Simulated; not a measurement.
## CaTiO3 (model cell, started as cubic perovskite with Ti in the octahedra), mode at q = (-0.5, -0.5, -0.5) of 208.2i cm⁻¹, pattern of space group no. 74: energy from the parent against largest atomic shift, fitted and tested on a withheld row

System: CaTiO3 (model cell, started as cubic perovskite with Ti in the octahedra), mode at q = (-0.5, -0.5, -0.5) of 208.2i cm⁻¹, pattern of space group no. 74, 2 Ca, 2 Ti and 6 O in the cell. Cell as run: a = 5.433, b = 5.433, c = 5.433 Å, angles 90.0, 60.0, 60.0°, 10 atoms. From the study “What CaTiO3 (model cell, started as cubic perovskite with Ti in the octahedra) distorts into”.

Method: DFT PBEsol, scalar-relativistic, plane waves, PAW; PAW set soft_1. Settings shared by all rows: cutoff 420 eV, 8×8×8 k-mesh. Each path keeps the symmetry of its pattern, so a lower phase may lie along a pattern not tried. The starting cell was built on a prototype and not taken from a measurement, so the phase need not exist.

The table, with one value held back:

| largest atomic shift (Å) | energy from the parent (meV/atom) |
| --- | --- |
| 0 | 0.00 |
| 0.04 | -0.81 |
| 0.08 | -3.21 |
| 0.14 | -9.45 |
| 0.22 | -21.39 |
| 0.32 | ? |
| 0.45 | -49.80 |
| 0.6 | -23.60 |

**Question.** Fit the rows given and predict the energy from the parent at largest atomic shift = 0.32 Å.

**Law.** Measured from the parent, where it is zero, the energy is expanded in even powers of the amplitude, as for a mode whose two signs are alike. In symbols, E = c2 u² + c4 u⁴ + c6 u⁶, with energy from the parent in meV/atom.

**Fit.** Least squares on 6 rows gives c2 = -507.933, c4 = 1377.54 and c6 = -413.109.

| largest atomic shift (Å) | computed | fit | computed − fit |
| --- | --- | --- | --- |
| 0.04 | -0.81 | -0.809 | -0.001 |
| 0.08 | -3.21 | -3.194 | -0.016 |
| 0.14 | -9.45 | -9.429 | -0.021 |
| 0.22 | -21.39 | -21.404 | 0.014 |
| 0.45 | -49.80 | -49.799 | -0.001 |
| 0.6 | -23.60 | -23.601 | 0.001 |

The quadratic term is negative, so the parent is unstable along this mode; the fit's minimum lies at u = 0.45 Å, 49.8 meV/atom down.

**Prediction.** At largest atomic shift = 0.32 Å the law predicts -38.011 meV/atom. The computed value is -37.90 meV/atom, 0.111 above the prediction (0.3 % of it). The row lies between fitted rows, so this is an interpolation. The miss is 9.3 times the rms residual of the fit, 0.012.

Wall times in the study that this comes from, which may hold more runs than are used here (PBEsol, CaTiO3, cutoff 420 eV), all on 8 threads of Intel Xeon at 2.70GHz, shared host:

| run | atoms | k-mesh | q-mesh | runs | wall time |
| --- | --- | --- | --- | --- | --- |
| SCF | 5 | 6×6×6 | – | 1 | 0.92 s |
| cell relaxation | 5 | 8×8×8 | – | 2 | 3.1 to 4.8 s each |
| DFPT phonons | 5 | 8×8×8 | – | 1 | 43 s |
| DFPT phonons | 5 | 8×8×8 | 4×4×4 | 1 | 6.2 min |
| SCF | 10 | 8×8×8 | – | 24 | 2.5 to 7.9 s each |
| cell relaxation | 10 | 8×8×8 | – | 3 | 8.8 to 39 s each |
| DFPT phonons | 10 | 8×8×8 | – | 1 | 6.4 min |
| cell relaxation | 10 | 6×6×6 | – | 1 | 6.2 s |
| DFPT phonons | 10 | 6×6×6 | – | 1 | 2.4 min |

[Hosts, paths, dates, database ids (printed as entryN), source tags and the programs' standing remarks are cut or masked in the printed files.]
